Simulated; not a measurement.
# La on Au(100): change of the work function

How does La on the hollow site change the work function of Au(100) as the layer fills?

Main program and level: unnamed code; plane-wave DFT, LDA, built-in PAW.

Report form: the programs' logs are mostly left out.

### Step 1. Set-up

The cell holds 4 atoms: 4 Au. Its edges and angles: a = 2.885 Å, b = 2.885 Å, c = 24.120 Å, α = 90.0°, β = 90.0°, γ = 90.0°. Vacuum lies along c.

### Step 2. The clean slab

The bare slab comes first, as the zero from which every change is counted. The two lowest layers are held at bulk places and the upper ones relax. The dipole correction removes the false field that a one-sided slab makes across the periodic vacuum, so each face gets a flat vacuum level of its own.

File input.yaml:

```yaml
crystal:
  lattice:
    - [2.8849956672, 0.0, 0.0]
    - [0.0, 2.8849956672, 0.0]
    - [0.0, 0.0, 24.12]
  atoms:
    - { symbol: Au, position: [0.5, 0.5, 0.3731343284] }
    - { symbol: Au, position: [0.0, 0.0, 0.4577114428] }
    - { symbol: Au, position: [0.5, 0.5, 0.5422885572] }
    - { symbol: Au, position: [0.0, 0.0, 0.6268656716] }
kpoints:
  mp_grid: { grid: [10, 10, 1] }
hamiltonian:
  xc: lda
scf:
  occupations: { method: fermi_dirac, width: 0.1 }
  convergence: { dr2_threshold: 1.0e-08 }
efield:
  axis: 3
  dipole_correction: true
  ramp_position: 0.97
  ramp_width: 0.06
relax:
  f_tol: 0.02
  max_steps: 60
  constraints: [{ sites: [0, 1] }]
output:
  write_potential: true
  write_density: true
  volumetric_format: npy
```

Started as:

```
$ dft run input.yaml --threads 4 --pin off --max-ram 12288MiB --backend cpu --events-out ev --progress --plain --runs-dir out
```

Wall time 8.4 s (4 threads of Intel Xeon 6975P-C (Granite Rapids), shared host); peak memory 0.57 GiB.

Relaxation path:

```csv
step,energy less that of the first step (eV),largest force component (eV/Å)
1,0.0000,0.3725
2,-0.0153,0.2700
3,-0.0223,0.0040
```

The run keeps the 8 symmetry operations that it works with, so distortions that break them were not tested.

The atoms that moved most (Å):

```csv
atom,dx,dy,dz,length
Au4,0.000,0.000,-0.132,0.132
Au3,0.000,0.000,-0.049,0.049
```

Numbers from this step:

```yaml
energy_at_zero_smearing: -51458.3350 eV
work_function_upper_face: 5.420 eV
work_function_lower_face: 5.458 eV
dipole_along_the_normal: 0.001739 e·Å
step_between_the_vacuum_levels: -0.03779 eV
```

Running mean over 2.04 Å of the planar mean; the ramp of the sawtooth is left out. The electron's electrostatic potential energy less the Fermi level by z:

```csv
z (Å),electron's electrostatic potential energy less the Fermi level (eV)
3.0,5.46
3.5,5.46
4.0,5.46
4.5,5.46
5.0,5.46
5.5,5.45
6.0,5.42
6.5,5.30
7.0,4.82
7.5,2.63
8.0,-1.66
8.5,-5.83
9.0,-7.72
9.5,-8.15
10.0,-8.30
10.5,-8.42
11.0,-8.56
11.5,-8.83
12.0,-8.99
12.5,-8.91
13.0,-8.74
13.5,-9.01
14.0,-9.12
14.5,-8.75
15.0,-7.90
15.5,-5.83
16.0,-1.60
16.5,2.68
17.0,4.79
17.5,5.27
18.0,5.38
18.5,5.41
19.0,5.42
19.5,5.42
20.0,5.42
20.5,5.42
21.0,5.42
```

The relaxation took 3 steps and lowered the energy by 0.022 eV; the largest force on the free atoms ends at 0.0040 eV/Å.

The work function of the upper face is 5.42 eV.

### Step 3. The covered slab, coverage 0.25 ML

System of this step: La/Au(100). The cell holds 17 atoms: 16 Au and 1 La. Its edges and angles: a = 5.770 Å, b = 5.770 Å, c = 26.956 Å, α = 90.0°, β = 90.0°, γ = 90.0°. Vacuum lies along c.

The clean slab as it ended is repeated in the plane and the adsorbate is set on one face; the cell's size fixes the coverage, and the k-mesh shrinks with it to keep the sampling density about even. Adsorbate and upper layers relax, since the dipole depends on the height.

File input.yaml:

```yaml
crystal:
  lattice:
    - [5.7699913344, 0.0, 0.0]
    - [0.0, 5.7699913344, 0.0]
    - [0.0, 0.0, 26.9558748556]
  atoms:
    - { symbol: Au, position: [0.25, 0.25, 0.3338789799] }
    - { symbol: Au, position: [0.0, 0.0, 0.4095582154] }
    - { symbol: Au, position: [0.25, 0.25, 0.4834131975] }
    - { symbol: Au, position: [0.0, 0.0, 0.556014038] }
    - { symbol: Au, position: [0.25, 0.75, 0.3338789799] }
    - { symbol: Au, position: [0.0, 0.5, 0.4095582154] }
    - { symbol: Au, position: [0.25, 0.75, 0.4834131975] }
    - { symbol: Au, position: [0.0, 0.5, 0.556014038] }
    - { symbol: Au, position: [0.75, 0.25, 0.3338789799] }
    - { symbol: Au, position: [0.5, 0.0, 0.4095582154] }
    - { symbol: Au, position: [0.75, 0.25, 0.4834131975] }
    - { symbol: Au, position: [0.5, 0.0, 0.556014038] }
    - { symbol: Au, position: [0.75, 0.75, 0.3338789799] }
    - { symbol: Au, position: [0.5, 0.5, 0.4095582154] }
    - { symbol: Au, position: [0.75, 0.75, 0.4834131975] }
    - { symbol: Au, position: [0.5, 0.5, 0.556014038] }
    - { symbol: La, position: [0.25, 0.25, 0.6661210201] }
kpoints:
  mp_grid: { grid: [5, 5, 1] }
hamiltonian:
  xc: lda
scf:
  occupations: { method: fermi_dirac, width: 0.1 }
  convergence: { dr2_threshold: 1.0e-08 }
efield:
  axis: 3
  dipole_correction: true
  ramp_position: 0.97
  ramp_width: 0.06
relax:
  f_tol: 0.02
  max_steps: 60
  constraints: [{ sites: [0, 1, 4, 5, 8, 9, 12, 13] }]
output:
  bader: true
  dos: { projected: true, e_range: [-8, 4] }
  write_potential: true
  write_density: true
  volumetric_format: npy
  elf: true
```

Run time: 2.9 min. Hardware: 4 threads; peak memory 3.7 GiB; 11 min of CPU time.

Relaxation path:

```csv
step,energy less that of the first step (eV),largest force component (eV/Å)
1,0.0000,2.7214
2,-0.7243,2.9130
3,-1.3947,2.7808
4,-1.9446,2.1235
5,-2.2836,0.8414
6,-2.4156,0.1992
7,-2.4385,0.0612
8,-2.3735,0.5596
9,-2.4406,0.0014
```

Relaxation step 8 was tried and not accepted.

The run keeps the 8 symmetry operations that it works with, so distortions that break them were not tested.

The atoms that moved most (Å):

```csv
atom,dx,dy,dz,length
La17,0.000,0.000,-1.027,1.027
Au4,-0.066,-0.066,0.096,0.134
Au12,0.066,-0.066,0.096,0.134
Au8,-0.066,0.066,0.096,0.134
Au16,0.066,0.066,0.096,0.134
Au15,0.000,0.000,-0.078,0.078
Au3,0.000,0.000,0.073,0.073
Au11,0.000,0.000,0.006,0.006
```

The relaxed structure:

```cif
data_structure
_symmetry_space_group_name_H-M 'P 1'
_symmetry_Int_Tables_number 1
_cell_length_a 5.7700
_cell_length_b 5.7700
_cell_length_c 26.9559
_cell_angle_alpha 90.000
_cell_angle_beta 90.000
_cell_angle_gamma 90.000
_cell_volume 897.44
loop_
_atom_site_label
_atom_site_type_symbol
_atom_site_fract_x
_atom_site_fract_y
_atom_site_fract_z
_atom_site_occupancy
Au1 Au 0.25000 0.25000 0.33388 1
Au2 Au 0.00000 0.00000 0.40956 1
Au3 Au 0.25000 0.25000 0.48613 1
Au4 Au 0.98861 0.98861 0.55957 1
Au5 Au 0.25000 0.75000 0.33388 1
Au6 Au 0.00000 0.50000 0.40956 1
Au7 Au 0.25000 0.75000 0.48362 1
Au8 Au 0.98861 0.51139 0.55957 1
Au9 Au 0.75000 0.25000 0.33388 1
Au10 Au 0.50000 0.00000 0.40956 1
Au11 Au 0.75000 0.25000 0.48362 1
Au12 Au 0.51139 0.98861 0.55957 1
Au13 Au 0.75000 0.75000 0.33388 1
Au14 Au 0.50000 0.50000 0.40956 1
Au15 Au 0.75000 0.75000 0.48053 1
Au16 Au 0.51139 0.51139 0.55957 1
La17 La 0.25000 0.25000 0.62803 1
```

Numbers from this step:

| Quantity | Value |
| --- | --- |
| energy at zero smearing | -211910.9569 eV |
| work function, upper face | 2.253 eV |
| work function, lower face | 5.493 eV |
| dipole along the normal | 0.5960 e·Å |
| step between the vacuum levels | -3.239 eV |

Running mean over 2.04 Å of the planar mean; the ramp of the sawtooth is left out. Table of electron's electrostatic potential energy less the Fermi level by z:

z (Å), electron's electrostatic potential energy less the Fermi level (eV) and a bar from the least value:
```
        4       5.49 ##############################
        5       5.49 ##############################
        6       5.46 ##############################
        7       4.85 #############################
        8      -1.62 ###############
        9      -7.69 ###
       10      -8.28 #
       11      -8.54 #
       12      -8.94 
       13      -8.62 #
       14      -8.54 #
       15      -8.72 
       16      -5.91 ######
       17      -1.54 ###############
       18       0.05 ###################
       19       1.77 ######################
       20       2.15 #######################
       21       2.23 #######################
       22       2.25 #######################
       23       2.25 #######################
```

The density of states has structure finer than the step of the table below, so its rows give means over 0.25 eV, whole bins alone (the curve runs from -8 to 1.98 eV). Peaks (eV: height): -4.420: 61.3, -4.060: 92.6, -3.790: 61.2, -3.310: 61.9, -1.860: 74.2, 1.050: 135, 1.140: 75.2.

The density of states by energy, zero at the Fermi level; means over each step:

```csv
energy (eV),density of states (states/eV a cell)
-7.75,4.89
-7.50,2.13
-7.25,8.21
-7.00,10.7
-6.75,16.4
-6.50,22.4
-6.25,24.3
-6.00,29.6
-5.75,19.2
-5.50,18.4
-5.25,26.4
-5.00,34.8
-4.75,31.5
-4.50,41.9
-4.25,37.3
-4.00,35.2
-3.75,35.3
-3.50,30.3
-3.25,38.0
-3.00,34.5
-2.75,32.7
-2.50,36.2
-2.25,31.5
-2.00,32.5
-1.75,23.6
-1.50,9.50
-1.25,4.54
-1.00,5.02
-0.75,5.23
-0.50,5.63
-0.25,6.77
0.00,7.02
0.25,6.29
0.50,8.22
0.75,12.3
1.00,48.3
1.25,23.8
1.50,10.7
1.75,6.98
```

Projected DOS per atom over height of the atomic layer and energy from the Fermi level. Layers: Au4 Au4 Au4 Au4 La from below.

Ten even steps from '0' (0.1 states/eV) to '9' (21.9 states/eV), each cell a mean:
```
00000
00006
00009
00000
00000
00000
00000
00000
01000
11000
10100
10000
00010
10010
01110
00010
00000
01000
00000
00000
00000
00000
```
Columns: height of the atomic layer (Å) from 9 to 16.9 (not evenly spaced); rows upwards: energy from the Fermi level (eV) from -7.96 to 1.95.

ELF in the ca plane at fractional y = 0.250, with atoms of Au and La within 0.2 Å of it. It is the smooth field of the valence electrons, not physical close to the nuclei.

Ten even steps from '0' (0.00) to '9' (0.84), each cell a mean:
```
23332222222223322222222100000011110000000000
34554321222245543222222110000000000000000000
46776421112357764211111110000000000000000000
56886521112468875211111100000000000000000000
46776421112357764211111110000000000000000000
34554321222245543222222110000000000000000000
23332222222223322222222100000011110000000000
22222222222222222222232123321011111100000000
33443222222233432222223589862111222110000000
45665321112346654222126888984111122110000000
46786421112357875321128722895211122210000000
46786421112357875321128722895211122210000000
45665321112346654222126888984111122110000000
33443222222233432222222589862111222110000000
22222222222222222222332123321011111100000000
```
Columns run along c (16.0 Å, from fractional 0.30 to 0.89 of the cell), rows up along a (5.8 Å). Atoms in or near the plane, at fractional coordinates: Au at (0.33, 0.25), Au at (0.49, 0.25), Au at (0.33, 0.75), Au at (0.48, 0.75), La at (0.63, 0.25).

Valence density in the ca plane at fractional y = 0.250, with atoms of Au and La within 0.2 Å of it. It is the smooth field of the valence electrons, not physical close to the nuclei.

Values in units of 1e0 e/Å³, 8 rows by 16 columns, each cell a mean:
```
0.7 1.0 0.2 0.2 0.7 1.1 0.2 0.2 0.1 0.0 0.0 0.0 0.0 0.0 0.0 0.0
4.5 6.9 0.3 0.2 4.1 7.3 0.3 0.1 0.0 0.0 0.0 0.0 0.0 0.0 0.0 0.0
3.3 5.1 0.3 0.2 3.0 5.4 0.3 0.1 0.0 0.0 0.0 0.0 0.0 0.0 0.0 0.0
0.3 0.5 0.2 0.2 0.3 0.5 0.2 0.2 0.1 0.1 0.0 0.0 0.0 0.0 0.0 0.0
0.6 1.0 0.2 0.2 0.6 1.1 0.2 0.2 0.6 0.6 0.1 0.0 0.0 0.0 0.0 0.0
4.6 7.0 0.3 0.1 3.5 8.0 0.4 0.2 1.3 1.5 0.2 0.0 0.0 0.0 0.0 0.0
3.3 5.1 0.3 0.2 2.5 5.8 0.4 0.2 1.2 1.4 0.2 0.0 0.0 0.0 0.0 0.0
0.3 0.5 0.2 0.2 0.3 0.5 0.2 0.2 0.3 0.3 0.0 0.0 0.0 0.0 0.0 0.0
```
Columns run along c (16.0 Å, from fractional 0.30 to 0.89 of the cell), rows up along a (5.8 Å). Atoms in or near the plane, at fractional coordinates: Au at (0.33, 0.25), Au at (0.49, 0.25), Au at (0.33, 0.75), Au at (0.48, 0.75), La at (0.63, 0.25).

Electrostatic potential energy in the ca plane at fractional y = 0.250, with atoms of Au and La within 0.2 Å of it. With pseudopotentials it is smooth inside the atoms' cores, unlike the true potential.

Ten even steps from '0' (-46 eV) to '9' (8 eV), each cell a mean:
```
99889999999998889999999999999999999999999999
86335899999863358999999999999999999999999999
61001699999720015999999999999999999999999999
50000599999610004899999999999999999999999999
72001699999720015999999999999999999999999999
86335899999864358999999999999999999999999999
99888999999998889999999999999999999999999999
99999999999999999999999888889999999999999999
98667999999986678999998644688999999999999999
83113799999851026999985200268999999999999999
61000599999720003899973043047899999999999999
61000599999720003899973043047899999999999999
83113799999851026999985100268999999999999999
98667999999987678999998645688999999999999999
99999999999999999999999888889999999999999999
```
Columns run along c (16.0 Å, from fractional 0.30 to 0.89 of the cell; values clipped at the 3rd and 97th percentile), rows up along a (5.8 Å). Atoms in or near the plane, at fractional coordinates: Au at (0.33, 0.25), Au at (0.49, 0.25), Au at (0.33, 0.75), Au at (0.48, 0.75), La at (0.63, 0.25).

The relaxation took 9 steps and lowered the energy by 2.4 eV; the largest force on the free atoms ends at 0.0014 eV/Å.

By hand: a sheet of dipoles makes a step −p/(ε₀A) in the electron's potential. With e/ε₀ = 180.95 V·Å, p = 0.5960 e·Å and A = 33.29 Å², that is −180.95 × (0.5960) / 33.29 = -3.239 eV, and the two vacuum levels of the run differ by -3.239 eV.

The covered face has 2.25 eV, -3.17 eV against the clean one; the bare back face has moved by +0.03 eV, a measure of how thin the slab is.

### Step 4. Adsorbate added, coverage 0.5 ML

System of this step: La/Au(100). The cell holds 18 atoms: 16 Au and 2 La. Cell: a = 5.770 Å, b = 5.770 Å, c = 26.956 Å, α = 90.0°, β = 90.0°, γ = 90.0°. Vacuum lies along c.

Another coverage, to see how the dipoles act on each other as their distance changes.

input.yaml: that of step 3 with these lines changed.

```diff
@@ -23,2 +23,3 @@
     - { symbol: La, position: [0.25, 0.25, 0.6661210201] }
+    - { symbol: La, position: [0.75, 0.75, 0.6661210201] }
 kpoints:
@@ -45,2 +46 @@
   volumetric_format: npy
-  elf: true
```

Run time: 2.9 min. Hardware: 4 threads; peak memory 3.8 GiB; 11 min of CPU time.

Relaxation path:

```csv
step,energy less that of the first step (eV),largest force component (eV/Å)
1,0.0000,1.8303
2,-1.0839,1.8224
3,-1.8980,1.4503
4,-2.3672,0.5273
5,-2.4379,0.2259
6,-2.4529,0.1122
7,-2.4552,0.0298
8,-2.4554,0.0015
```

Forces are held to the 16 operations that the run works with; a distortion that breaks them can't arise in this run.

The atoms that moved most (Å):

```csv
atom,dx,dy,dz,length
La18,0.000,0.000,-0.756,0.756
La17,0.000,0.000,-0.756,0.756
Au4,0.000,0.000,0.108,0.108
Au8,0.000,0.000,0.108,0.108
Au16,0.000,0.000,0.108,0.108
Au12,0.000,0.000,0.108,0.108
Au3,0.000,0.000,-0.015,0.015
Au15,0.000,0.000,-0.015,0.015
```

Numbers from this step:

- energy at zero smearing: -217987.8766 eV
- work function, upper face: 2.937 eV
- work function, lower face: 5.489 eV
- dipole along the normal: 0.4695 e·Å
- step between the vacuum levels: -2.552 eV

Running mean over 2.04 Å of the planar mean; the ramp of the sawtooth is left out. The electron's electrostatic potential energy less the Fermi level by z:

z (Å), electron's electrostatic potential energy less the Fermi level (eV) and a bar from the least value:
```
      3.5       5.49 ##############################
      4.0       5.49 ##############################
      4.5       5.49 ##############################
      5.0       5.49 ##############################
      5.5       5.48 ##############################
      6.0       5.45 ##############################
      6.5       5.34 ##############################
      7.0       4.85 #############################
      7.5       2.67 ########################
      8.0      -1.62 ###############
      8.5      -5.78 #######
      9.0      -7.69 ###
      9.5      -8.12 ##
     10.0      -8.28 ##
     10.5      -8.40 #
     11.0      -8.55 #
     11.5      -8.85 
     12.0      -9.01 
     12.5      -8.91 
     13.0      -8.64 #
     13.5      -8.49 #
     14.0      -8.44 #
     14.5      -8.54 #
     15.0      -8.74 #
     15.5      -8.52 #
     16.0      -7.38 ###
     16.5      -6.11 ######
     17.0      -5.94 ######
     17.5      -5.70 #######
     18.0      -3.85 ###########
     18.5      -1.24 ################
     19.0       1.04 #####################
     19.5       2.13 #######################
     20.0       2.58 ########################
     20.5       2.78 ########################
     21.0       2.87 #########################
     21.5       2.91 #########################
     22.0       2.93 #########################
     22.5       2.93 #########################
     23.0       2.94 #########################
     23.5       2.94 #########################
```

The density of states has structure finer than the step of the table below, so its rows give means over 0.25 eV, whole bins alone (the curve runs from -8 to 1.98 eV). Peaks (eV: height): -5.590: 71.2, -5.140: 62.8, -4.300: 69.9, -4.000: 64.2, -3.910: 66.0, -3.340: 71.0, 1.290: 202.

Table of density of states by energy, zero at the Fermi level; means over each step:

```csv
energy (eV),density of states (states/eV a cell)
-7.75,5.18
-7.50,1.81
-7.25,10.2
-7.00,9.91
-6.75,16.3
-6.50,28.4
-6.25,22.2
-6.00,30.2
-5.75,18.6
-5.50,29.7
-5.25,30.6
-5.00,34.8
-4.75,34.8
-4.50,45.2
-4.25,41.2
-4.00,32.5
-3.75,32.9
-3.50,24.1
-3.25,37.4
-3.00,35.6
-2.75,32.9
-2.50,36.7
-2.25,28.8
-2.00,31.0
-1.75,20.4
-1.50,9.73
-1.25,5.42
-1.00,6.05
-0.75,5.74
-0.50,7.07
-0.25,6.93
0.00,17.5
0.25,7.47
0.50,8.57
0.75,16.4
1.00,23.3
1.25,72.2
1.50,23.9
1.75,11.1
```

Projected DOS per atom over height of the atomic layer and energy from the Fermi level. Layers: Au4 Au4 Au4 Au4 La2 from below.

Ten even steps from '_' (0.1 states/eV) to '@' (23.7 states/eV), each cell a mean:
```
________..
________@@
________::
__________
________..
__________
__________
__________
__________
....______
..________
..__..____
______..__
______..__
__......__
______..__
__________
__________
__________
__________
__________
__________
```
Columns: height of the atomic layer (Å) from 9 to 17.2; rows upwards: energy from the Fermi level (eV) from -7.96 to 1.95.

The relaxation took 8 steps and lowered the energy by 2.5 eV; the largest force on the free atoms ends at 0.0015 eV/Å.

The covered face has 2.94 eV, -2.48 eV against the clean one; the bare back face has moved by +0.03 eV, a measure of how thin the slab is.

### Step 5. Work function against coverage

This step: plane-wave DFT, LDA, built-in PAW; work function against coverage.

The runs are now put side by side.

Numbers from this step:

```yaml
work_function_of_the_clean_face: 5.420 eV
largest_change_of_the_work_function: -3.167 eV
```

Table of work function of the covered face by coverage:

```csv
coverage (adsorbates/nm²),work function of the covered face (eV)
0.00,5.42
3.00,2.25
6.01,2.94
```

The dipole per adsorbate comes from the change of the cell's dipole. Coverage, by row:

```csv
coverage (1/nm²),coverage (ML),work function (eV),change (eV),"dipole per adsorbate, positive end outwards (debye)",mean height of the added atoms over the highest substrate atom (Å)
3.004,0.25,2.253,-3.167,2.829,1.845
6.007,0.5,2.937,-2.483,1.111,2.104
```

(Part 1 of 2 ends here.)

[Logs are printed without paths, hosts, clocks, repeated set-up lines and the standing remarks that a program may print on its own settings, such as how far it seeks lower states.]

[Hosts, paths, dates, database ids (printed as entryN), source tags and the programs' standing remarks are cut or masked in the printed files.]

[Maps of the electrostatic potential energy from the program leave out the sawtooth potential of an applied field or a dipole correction, so their vacuum need not be flat; planar profiles and work functions include it.]

[The density of states shown here was stored with 400 of the rows of the run's finer table, so its peaks can read low, often by over a quarter, or be missed, and its means over a window can be off by a tenth or more.]
